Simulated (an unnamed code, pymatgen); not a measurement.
# Powder pattern of BaTi2Ga2

Space group I4/mmm (no. 139), a = 4.8418 Å, c = 10.8400 Å.

```csv
site,atom,x,y,z
2a,Ba,0,0,0
4d,Ga,1/2,0,1/4
4e,Ti,1/2,1/2,0.1630
```

The structure is made up (other elements in a known structure type) and was relaxed with DFT (PBE) in that symmetry; it need not be stable.

Give the powder pattern for Cu Kα (mean) X-rays, λ = 1.54184 Å, 2θ from 0° to 90° (lines of intensity 1 or more; isotropic B of 0.92 Å² (Ba), 0.99 Å² (Ga) and 1.33 Å² (Ti)).

```tsv
2θ (°)	d (Å)	I	hkl
16.355	5.4200	8.4	002
20.085	4.4209	35.1	101
26.026	3.4237	9.3	110
30.879	2.8958	92.7	103
30.892	2.8946	100.0	112
33.055	2.7100	18.8	004
37.137	2.4209	73.9	200
40.824	2.2104	2.7	202
42.545	2.1249	3.3	114
42.577	2.1234	10.0	211
45.860	1.9787	5.2	105
49.047	1.8574	43.9	213
50.555	1.8054	21.1	204
53.532	1.7118	22.6	220
57.694	1.5978	34.7	116
57.754	1.5963	2.0	301
60.423	1.5321	4.4	215
60.464	1.5311	1.2	310
63.023	1.4750	1.2	107
63.087	1.4736	9.1	303
63.095	1.4735	22.1	312
64.372	1.4473	9.5	224
69.353	1.3550	2.2	008
70.686	1.3327	2.2	321
73.095	1.2946	1.2	305
75.474	1.2596	1.4	217
75.533	1.2588	9.8	323
79.120	1.2105	5.8	400
81.385	1.1824	5.2	208
82.534	1.1688	3.6	109
82.599	1.1681	20.1	316
82.650	1.1675	1.4	411
84.953	1.1416	1.6	325
87.305	1.1168	6.2	413
87.312	1.1167	4.0	332
88.458	1.1052	3.5	404
```

The strongest lines are 112 at 30.89°, 103 at 30.88° and 200 at 37.14°. Calculated with pymatgen: kinematic powder X-ray diffraction, neutral independent atoms without anomalous dispersion, Lorentz-polarisation factor of an unpolarised beam without monochromator.

Intensity goes as |F|² × multiplicity × Lorentz-polarisation factor, with F = Σ f exp(−B s²) × Σ exp 2πi(hx + ky + lz) over the elements, s = sin θ/λ (f in electrons):

| hkl | s (Å⁻¹) | Ba: f·T × phase sum | Ga: f·T × phase sum | Ti: f·T × phase sum | abs F | m | LP | I |
| --- | --- | --- | --- | --- | --- | --- | --- | --- |
| 112 | 0.173 | 45.11 × (2.00) | 25.19 × (4.00) | 16.25 × (-1.84) | 161.2 | 8 | 25.4 | 100.0 |
| 103 | 0.173 | 45.12 × (2.00) | 25.20 × (0.00) | 16.25 × (3.99) | 155.1 | 8 | 25.4 | 92.7 |
| 105 | 0.253 | 38.83 × (2.00) | 21.64 × (0.00) | 13.27 × (-1.58) | 56.7 | 8 | 10.6 | 5.2 |

For 112, |F| is 63 % of what all atoms in phase would give; for 105 it is 26 %.

Wall times of the underlying runs (BaTi2Ga2), all on 4 threads of Intel Xeon Platinum 8488C (Sapphire Rapids), shared host:

| program | run | level | atoms | k-mesh | cutoff | wall time |
| --- | --- | --- | --- | --- | --- | --- |
| pymatgen | X-ray powder pattern | – | – | – | – | 1.7 s |
| unnamed code | cell relaxation | PBE | 5 | 9×9×9 | 420 eV | 43 s |

[Logs are printed without paths, hosts, clocks, repeated set-up lines and the standing remarks that a program may print on its own settings, such as how far it seeks lower states.]

[A formula made up here can match a known compound.]
